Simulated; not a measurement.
# Dielectric response of SiO2 (110) films, part 2 of 3

How well do thin rutile SiO2 (110) films screen a perpendicular field?

Plane-wave DFT, PBEsol, built-in PAW.

So far. Step 13 (Single point, 18 atoms, units 3, field -0.05 V/Å): The dipole is -0.0299 e·Å, and the gap on the mesh 3.594 eV. Step 14 (Response with the atoms held, 18 atoms, units 3): The induced dipole is that of a conductor 6.86 Å thick.

**15. Relaxation, 24 atoms, units 4**

This step: plane-wave DFT, PBEsol, built-in PAW.

System of this step: SiO2 (110), 4 units. The cell holds 24 atoms: 16 O and 8 Si. Its edges and angles: a = 2.670 Å, b = 5.911 Å, c = 29.161 Å, α = 90.0°, β = 90.0°, γ = 90.0°. It derives from SiO2 (rutile SiO2). Vacuum lies along c.

File input.yaml:

```yaml
crystal:
  lattice:
    - [2.67, 0.0, 0.0]
    - [0.0, 5.91141269, 0.0]
    - [0.0, 0.0, 29.1607471601]
  atoms:
    - { symbol: O, position: [0.0, 0.5, 0.3086340672] }
    - { symbol: Si, position: [0.0, 0.0, 0.3479613882] }
    - { symbol: Si, position: [0.5, 0.5, 0.3479613882] }
    - { symbol: O, position: [0.5, 0.806, 0.3479613882] }
    - { symbol: O, position: [0.5, 0.194, 0.3479613882] }
    - { symbol: O, position: [0.0, 0.5, 0.3872887091] }
    - { symbol: O, position: [0.0, 0.0, 0.4099931418] }
    - { symbol: Si, position: [0.0, 0.5, 0.4493204627] }
    - { symbol: Si, position: [0.5, 0.0, 0.4493204627] }
    - { symbol: O, position: [0.5, 0.306, 0.4493204627] }
    - { symbol: O, position: [0.5, 0.694, 0.4493204627] }
    - { symbol: O, position: [0.0, 0.0, 0.4886477837] }
    - { symbol: O, position: [0.0, 0.5, 0.5113522163] }
    - { symbol: Si, position: [0.0, 0.0, 0.5506795373] }
    - { symbol: Si, position: [0.5, 0.5, 0.5506795373] }
    - { symbol: O, position: [0.5, 0.806, 0.5506795373] }
    - { symbol: O, position: [0.5, 0.194, 0.5506795373] }
    - { symbol: O, position: [0.0, 0.5, 0.5900068582] }
    - { symbol: O, position: [0.0, 0.0, 0.6127112909] }
    - { symbol: Si, position: [0.0, 0.5, 0.6520386118] }
    - { symbol: Si, position: [0.5, 0.0, 0.6520386118] }
    - { symbol: O, position: [0.5, 0.306, 0.6520386118] }
    - { symbol: O, position: [0.5, 0.694, 0.6520386118] }
    - { symbol: O, position: [0.0, 0.0, 0.6913659328] }
kpoints:
  mp_grid: { grid: [10, 6, 1] }
hamiltonian:
  xc: pbesol
scf:
  occupations: { method: fixed }
  convergence: { dr2_threshold: 1.0e-09 }
efield:
  axis: 3
  dipole_correction: true
  ramp_position: 0.97
  ramp_width: 0.06
relax:
  f_tol: 0.003
  max_steps: 100
output:
  write_potential: true
  write_density: true
  volumetric_format: npy
```

Command:

```console
$ dft run input.yaml --threads 4 --pin off --max-ram 16384MiB --backend cpu --events-out ev --progress --plain --runs-dir out
```

Run time: 3.7 min. Hardware: 4 threads of Arm Neoverse V1, shared host; peak memory 1.4 GiB; 15 min of CPU time.

Step by step:

```tsv
step	energy less that of the first step (eV)	largest force component (eV/Å)
1	0.0000	4.9011
2	-1.2886	3.5656
3	-2.0852	1.1594
4	-2.1688	0.6206
5	-2.2035	0.2475
6	-2.2062	0.0357
7	-2.2063	0.0039
8	-2.2063	0.0012
```

The run keeps the 4 symmetry operations that it works with, so distortions that break them were not tested.

The atoms that moved most (Å):

```tsv
atom	dx	dy	dz	length
Si21	0.000	0.000	0.241	0.241
Si3	0.000	0.000	-0.241	0.241
O22	0.000	0.053	0.143	0.153
O23	0.000	-0.053	0.143	0.153
O4	0.000	0.053	-0.143	0.153
O5	0.000	-0.053	-0.143	0.153
Si20	0.000	0.000	-0.144	0.144
Si2	0.000	0.000	0.144	0.144
```

The relaxation took 8 steps and lowered the energy by 2.2 eV; the largest force on the free atoms ends at 0.0012 eV/Å.

The gap is 4.03 eV, with the valence edge 8.00 eV and the conduction edge 3.97 eV under the upper vacuum level.

**16. The relaxed film, single point, 24 atoms, units 4**

File input.yaml:

```yaml
crystal:
  lattice:
    - [2.67, 0.0, 0.0]
    - [0.0, 5.91141269, 0.0]
    - [0.0, 0.0, 29.1607471601]
  atoms:
    - { symbol: O, position: [0.0, 0.5, 0.3053619829] }
    - { symbol: Si, position: [0.0, 0.0, 0.3528866259] }
    - { symbol: Si, position: [0.5, 0.5, 0.3397063154] }
    - { symbol: O, position: [0.5, 0.8148829778, 0.3430436247] }
    - { symbol: O, position: [0.5, 0.1851170222, 0.3430436247] }
    - { symbol: O, position: [0.0, 0.5, 0.3849934908] }
    - { symbol: O, position: [0.0, 0.0, 0.4109238271] }
    - { symbol: Si, position: [0.0, 0.5, 0.4449490027] }
    - { symbol: Si, position: [0.5, 0.0, 0.4519890341] }
    - { symbol: O, position: [0.5, 0.3042882517, 0.4483612415] }
    - { symbol: O, position: [0.5, 0.6957117483, 0.4483612415] }
    - { symbol: O, position: [0.0, 0.0, 0.4900221766] }
    - { symbol: O, position: [0.0, 0.5, 0.5099778229] }
    - { symbol: Si, position: [0.0, 0.0, 0.5550509976] }
    - { symbol: Si, position: [0.5, 0.5, 0.5480109657] }
    - { symbol: O, position: [0.5, 0.8042882518, 0.5516387585] }
    - { symbol: O, position: [0.5, 0.1957117482, 0.5516387585] }
    - { symbol: O, position: [0.0, 0.5, 0.5890761729] }
    - { symbol: O, position: [0.0, 0.0, 0.6150065094] }
    - { symbol: Si, position: [0.0, 0.5, 0.647113374] }
    - { symbol: Si, position: [0.5, 0.0, 0.6602936847] }
    - { symbol: O, position: [0.5, 0.314882978, 0.6569563755] }
    - { symbol: O, position: [0.5, 0.685117022, 0.6569563755] }
    - { symbol: O, position: [0.0, 0.0, 0.6946380171] }
kpoints:
  mp_grid: { grid: [10, 6, 1] }
hamiltonian:
  xc: pbesol
scf:
  occupations: { method: fixed }
  convergence: { dr2_threshold: 1.0e-09 }
efield:
  axis: 3
  dipole_correction: true
  ramp_position: 0.97
  ramp_width: 0.06
output:
  eigenvalues: true
  write_potential: true
  write_density: true
  volumetric_format: npy
```

Run time: 48 s. Hardware: 4 threads; peak memory 1.7 GiB; 3.2 min of CPU time.

The gap is 4.03 eV, with the valence edge 8.00 eV and the conduction edge 3.97 eV under the upper vacuum level.

**17. Atoms held, 24 atoms, units 4, field 0.05 V/Å**

Edit input.yaml of step 16 so:

```diff
@@ -36,3 +36,3 @@
   occupations: { method: fixed }
-  convergence: { dr2_threshold: 1.0e-09 }
+  convergence: { dr2_threshold: 1.0e-10 }
 efield:
@@ -42,4 +42,4 @@
   ramp_width: 0.06
+  amplitude: 0.05
 output:
-  eigenvalues: true
   write_potential: true
```

Elapsed: 55 s, on 4 threads; peak memory 1.7 GiB.

The dipole is 0.0392 e·Å, and the gap on the mesh 3.947 eV.

**18. Single point, 24 atoms, units 4, field -0.05 V/Å**

Edit input.yaml of step 17 so:

```diff
@@ -42,3 +42,3 @@
   ramp_width: 0.06
-  amplitude: 0.05
+  amplitude: -0.05
 output:
```

Run time: 57 s. Hardware: 4 threads; peak memory 1.7 GiB.

The dipole is -0.0392 e·Å, and the gap on the mesh 3.947 eV.

**19. Response with the atoms held, 24 atoms, units 4**

This step: plane-wave DFT, PBEsol, built-in PAW; response to a field along the normal, atoms held.

Local field over the applied field, running mean. From the potentials at -0.05 and 0.05 V/Å; running mean over 2.956 Å, taken twice. Table of local field over applied field by z:

z (Å), local field over applied field and a bar from the least value:
```
      4.0      1.000 ##############################
      4.5      0.999 ##############################
      5.0      0.996 ##############################
      5.5      0.988 ##############################
      6.0      0.970 #############################
      6.5      0.935 ###########################
      7.0      0.879 #########################
      7.5      0.803 ######################
      8.0      0.710 ##################
      8.5      0.608 ##############
      9.0      0.508 ##########
      9.5      0.421 ######
     10.0      0.356 ###
     10.5      0.313 #
     11.0      0.289 
     11.5      0.280 
     12.0      0.280 
     12.5      0.283 
     13.0      0.286 
     13.5      0.289 
     14.0      0.290 
     14.5      0.291 #
     15.0      0.290 
     15.5      0.289 
     16.0      0.287 
     16.5      0.284 
     17.0      0.281 
     17.5      0.279 
     18.0      0.285 
     18.5      0.303 #
     19.0      0.340 ###
     19.5      0.398 #####
     20.0      0.478 ########
     20.5      0.575 ############
     21.0      0.678 #################
     21.5      0.775 #####################
     22.0      0.857 ########################
     22.5      0.919 ###########################
     23.0      0.961 ############################
     23.5      0.984 #############################
     24.0      0.994 ##############################
     24.5      0.998 ##############################
     25.0      1.000 ##############################
```

The induced dipole is that of a conductor 8.99 Å thick.

**20. Relaxing in the field, 24 atoms, units 4, field 0.05 V/Å**

This step: plane-wave DFT, PBEsol, built-in PAW.

The same pair of relaxations in the field for this thickness.

Edit input.yaml of step 18 so:

```diff
@@ -42,3 +42,6 @@
   ramp_width: 0.06
-  amplitude: -0.05
+  amplitude: 0.05
+relax:
+  f_tol: 0.0006
+  max_steps: 70
 output:
```

It took 2.3 min on 4 threads; peak memory 1.4 GiB.

Hardly anything moved in the relaxation; the energy changed by under 0.2 meV an atom.

The relaxation took 5 steps and lowered the energy by 2.4e-4 eV; the largest force on the free atoms ends at 3.4e-4 eV/Å.

The dipole is 0.0488 e·Å, and the gap on the mesh 4.018 eV.

**21. Relaxing in the field, 24 atoms, units 4, field -0.05 V/Å**

Edit input.yaml of step 20 so:

```diff
@@ -42,3 +42,3 @@
   ramp_width: 0.06
-  amplitude: 0.05
+  amplitude: -0.05
 relax:
```

Run time: 2.2 min. Hardware: 4 threads; peak memory 1.4 GiB.

No atom moved by 0.005 Å in the relaxation.

The relaxation took 5 steps and lowered the energy by 2.4e-4 eV; the largest force on the free atoms ends at 3.5e-4 eV/Å.

The dipole is -0.0488 e·Å, and the gap on the mesh 4.018 eV.

**22. Response with the atoms relaxed, 24 atoms, units 4**

This step: plane-wave DFT, PBEsol, built-in PAW; response to a field along the normal, atoms relaxed.

This step gave:

```
equivalent conductor thickness p/(ε₀AE) : 11.19 Å
inner field over outer field            : 0.09028
local ε in the middle                   : 11.08
```

Local field over the applied field, running mean. From the potentials at -0.05 and 0.05 V/Å; running mean over 2.956 Å, taken twice. Table of local field over applied field by z:

```tsv
z (Å)	local field over applied field
4.0	1.000
4.5	0.999
5.0	0.996
5.5	0.988
6.0	0.969
6.5	0.939
7.0	0.882
7.5	0.791
8.0	0.667
8.5	0.536
9.0	0.406
9.5	0.285
10.0	0.191
10.5	0.131
11.0	0.106
11.5	0.0911
12.0	0.0847
12.5	0.0829
13.0	0.0858
13.5	0.0902
14.0	0.0903
14.5	0.0924
15.0	0.0907
15.5	0.0905
16.0	0.0876
16.5	0.0830
17.0	0.0845
17.5	0.0878
18.0	0.101
18.5	0.120
19.0	0.168
19.5	0.252
20.0	0.365
20.5	0.494
21.0	0.624
21.5	0.754
22.0	0.857
22.5	0.924
23.0	0.962
23.5	0.983
24.0	0.994
24.5	0.998
25.0	1.000
```

The induced dipole is that of a conductor 11.19 Å thick.

**23. Relaxing the film, 30 atoms, units 5**

This step: plane-wave DFT, PBEsol, built-in PAW.

System of this step: SiO2 (110), 5 units. The cell holds 30 atoms: 20 O and 10 Si. Cell: a = 2.670 Å, b = 5.911 Å, c = 32.116 Å, α = 90.0°, β = 90.0°, γ = 90.0°. It derives from SiO2 (rutile SiO2). Vacuum lies along c.

File input.yaml:

```yaml
crystal:
  lattice:
    - [2.67, 0.0, 0.0]
    - [0.0, 5.91141269, 0.0]
    - [0.0, 0.0, 32.1164535054]
  atoms:
    - { symbol: O, position: [0.0, 0.5, 0.2802301941] }
    - { symbol: Si, position: [0.0, 0.0, 0.315938186] }
    - { symbol: Si, position: [0.5, 0.5, 0.315938186] }
    - { symbol: O, position: [0.5, 0.806, 0.315938186] }
    - { symbol: O, position: [0.5, 0.194, 0.315938186] }
    - { symbol: O, position: [0.0, 0.5, 0.3516461779] }
    - { symbol: O, position: [0.0, 0.0, 0.3722611011] }
    - { symbol: Si, position: [0.0, 0.5, 0.407969093] }
[... 18 atom lines left out ...]
    - { symbol: Si, position: [0.5, 0.5, 0.684061814] }
    - { symbol: O, position: [0.5, 0.806, 0.684061814] }
    - { symbol: O, position: [0.5, 0.194, 0.684061814] }
    - { symbol: O, position: [0.0, 0.5, 0.7197698059] }
kpoints:
  mp_grid: { grid: [10, 6, 1] }
hamiltonian:
  xc: pbesol
scf:
  occupations: { method: fixed }
  convergence: { dr2_threshold: 1.0e-09 }
efield:
  axis: 3
  dipole_correction: true
  ramp_position: 0.97
  ramp_width: 0.06
relax:
  f_tol: 0.003
  max_steps: 100
output:
  write_potential: true
  write_density: true
  volumetric_format: npy
```

Run time: 5.9 min. Hardware: 4 threads; peak memory 1.7 GiB; 23 min of CPU time.

The steps of the relaxation:

```tsv
step	energy less that of the first step (eV)	largest force component (eV/Å)
1	0.0000	4.9002
2	-1.2365	3.5248
3	-1.9725	1.3703
4	-2.0141	1.0163
5	-2.0989	0.2152
6	-2.1016	0.0405
7	-2.1017	0.0115
8	-2.1017	0.0020
```

The run keeps the 4 symmetry operations that it works with, so distortions that break them were not tested.

The atoms that moved most (Å):

```tsv
atom	dx	dy	dz	length
Si3	0.000	0.000	-0.222	0.222
Si27	0.000	0.000	0.222	0.222
O4	0.000	0.053	-0.154	0.163
O5	0.000	-0.053	-0.154	0.163
O29	0.000	-0.053	0.154	0.163
O28	0.000	0.053	0.154	0.163
Si26	0.000	0.000	-0.119	0.119
Si2	0.000	0.000	0.119	0.119
```

Running mean over 2.956 Å of the planar mean; the ramp of the sawtooth is left out. Table of electron's electrostatic potential energy less the highest filled level by z:

```tsv
z (Å)	electron's electrostatic potential energy less the highest filled level (eV)
4	7.92
5	7.92
6	7.91
7	7.62
8	4.79
9	-3.18
10	-6.90
11	-7.38
12	-7.66
13	-7.83
14	-7.73
15	-7.63
16	-7.70
17	-7.66
18	-7.68
19	-7.84
20	-7.75
21	-7.33
22	-7.09
23	-3.90
24	4.11
25	7.46
26	7.90
27	7.92
28	7.92
```

The relaxation took 8 steps and lowered the energy by 2.1 eV; the largest force on the free atoms ends at 0.0020 eV/Å.

The gap is 3.95 eV, with the valence edge 7.92 eV and the conduction edge 3.97 eV under the upper vacuum level.

**24. The series together**

Times are for 4 threads of Arm Neoverse V1, shared host. The runs compared:

```tsv
no.	units	gap by band count (eV)	ionisation energy, upper face (eV)	electron affinity, upper face (eV)	time	memory (GiB)
1	2	4.225	8.157	3.932	71 s	0.83
2	3	3.625	7.749	4.124	2 min	1.1
3	4	4.030	7.997	3.968	3.7 min	1.4
4	5	3.950	7.916	3.966	5.9 min	1.7
```

The valence density, planar mean (2) oscillates, so the rows of the table below give means over windows of 1.16 Å about each position, cut where the curve ends. Its maxima inside the range that stand out by 2 % of the span (Å: e/Å³): 9.0: 0.512, 10.0: 1.05, 11.2: 0.589, 12.1: 0.589, 13.2: 1.05, 14.2: 0.512. Its minima: 9.3: 0.474, 10.8: 0.499, 11.6: 0.505, 12.5: 0.499, 13.9: 0.474.

The runs together. Valence density, planar mean against z; means over each step:

```tsv
z (Å)	2 (e/Å³)	3 (e/Å³)	4 (e/Å³)	5 (e/Å³)
5.22	4.1e-6	3.8e-6	4.3e-6	4.2e-6
6.38	2.3e-4	1.9e-4	2.2e-4	2.1e-4
7.54	0.0167	0.0120	0.0151	0.0143
8.70	0.359	0.340	0.355	0.353
9.86	0.804	0.837	0.823	0.829
11.02	0.557	0.546	0.552	0.550
12.18	0.549	0.607	0.614	0.609
13.34	0.812	0.810	0.790	0.801
14.50	0.376	0.604	0.619	0.608
15.66	0.0205	0.670	0.737	0.762
16.82	2.8e-4	0.680	0.661	0.640
17.98	4.9e-6	0.136	0.549	0.589
19.14	0	0.00214	0.827	0.835
20.30	0	3.8e-5	0.420	0.589
21.46	0	0	0.0288	0.632
22.62	0	0	4.4e-4	0.746
```

**25. The relaxed film, single point, 30 atoms, units 5**

File input.yaml:

```yaml
crystal:
  lattice:
    - [2.67, 0.0, 0.0]
    - [0.0, 5.91141269, 0.0]
    - [0.0, 0.0, 32.1164535054]
  atoms:
    - { symbol: O, position: [0.0, 0.5, 0.2777763637] }
    - { symbol: Si, position: [0.0, 0.0, 0.3196540294] }
    - { symbol: Si, position: [0.5, 0.5, 0.3090254404] }
    - { symbol: O, position: [0.5, 0.8150276918, 0.3111435369] }
    - { symbol: O, position: [0.5, 0.1849723082, 0.3111435369] }
    - { symbol: O, position: [0.0, 0.5, 0.3501429724] }
    - { symbol: O, position: [0.0, 0.0, 0.3724025859] }
    - { symbol: Si, position: [0.0, 0.5, 0.4052747355] }
[... 18 atom lines left out ...]
    - { symbol: Si, position: [0.5, 0.5, 0.6909745593] }
    - { symbol: O, position: [0.5, 0.8150276918, 0.688856463] }
    - { symbol: O, position: [0.5, 0.1849723082, 0.688856463] }
    - { symbol: O, position: [0.0, 0.5, 0.7222236362] }
kpoints:
  mp_grid: { grid: [10, 6, 1] }
hamiltonian:
  xc: pbesol
scf:
  occupations: { method: fixed }
  convergence: { dr2_threshold: 1.0e-09 }
efield:
  axis: 3
  dipole_correction: true
  ramp_position: 0.97
  ramp_width: 0.06
output:
  eigenvalues: true
  dos: { projected: true, e_range: [-7, 7] }
  write_potential: true
  write_density: true
  volumetric_format: npy
checkpoint:
  write: end5.run
  compress: false
  write_wavefunctions: false
```

It took 79 s on 4 threads; peak memory 2.2 GiB.

Running mean over 2.956 Å of the planar mean; the ramp of the sawtooth is left out. Electron's electrostatic potential energy less the highest filled level against z:

z (Å), electron's electrostatic potential energy less the highest filled level (eV) and a bar from the least value:
```
        4       7.92 ##############################
        5       7.92 ##############################
        6       7.91 ##############################
        7       7.62 #############################
        8       4.79 ########################
        9      -3.18 #########
       10      -6.90 ##
       11      -7.38 #
       12      -7.66 
       13      -7.83 
       14      -7.73 
       15      -7.63 
       16      -7.70 
       17      -7.66 
       18      -7.68 
       19      -7.84 
       20      -7.75 
       21      -7.33 #
       22      -7.09 #
       23      -3.90 ########
       24       4.11 #######################
       25       7.46 #############################
       26       7.90 ##############################
       27       7.92 ##############################
       28       7.92 ##############################
```

The gap is 3.95 eV, with the valence edge 7.92 eV and the conduction edge 3.97 eV under the upper vacuum level.

**26. Atoms held, 30 atoms, units 5, field 0.05 V/Å**

Edit input.yaml of step 25 so:

```diff
@@ -42,3 +42,3 @@
   occupations: { method: fixed }
-  convergence: { dr2_threshold: 1.0e-09 }
+  convergence: { dr2_threshold: 1.0e-10 }
 efield:
@@ -48,5 +48,4 @@
   ramp_width: 0.06
+  amplitude: 0.05
 output:
-  eigenvalues: true
-  dos: { projected: true, e_range: [-7, 7] }
   write_potential: true
@@ -54,5 +53 @@
   volumetric_format: npy
-checkpoint:
-  write: end5.run
-  compress: false
-  write_wavefunctions: false
```

It took 86 s on 4 threads; peak memory 2.2 GiB; 5.6 min of CPU time.

The dipole is 0.0483 e·Å, and the gap on the mesh 3.795 eV.

(Part 2 of 3 ends here.)

[Logs are printed without paths, hosts, clocks, repeated set-up lines and the standing remarks that a program may print on its own settings, such as how far it seeks lower states.]

[Hosts, paths, dates, database ids (printed as entryN), source tags and the programs' standing remarks are cut or masked in the printed files.]

[Maps of the electrostatic potential energy from the program leave out the sawtooth potential of an applied field or a dipole correction, so their vacuum need not be flat; planar profiles and work functions include it.]
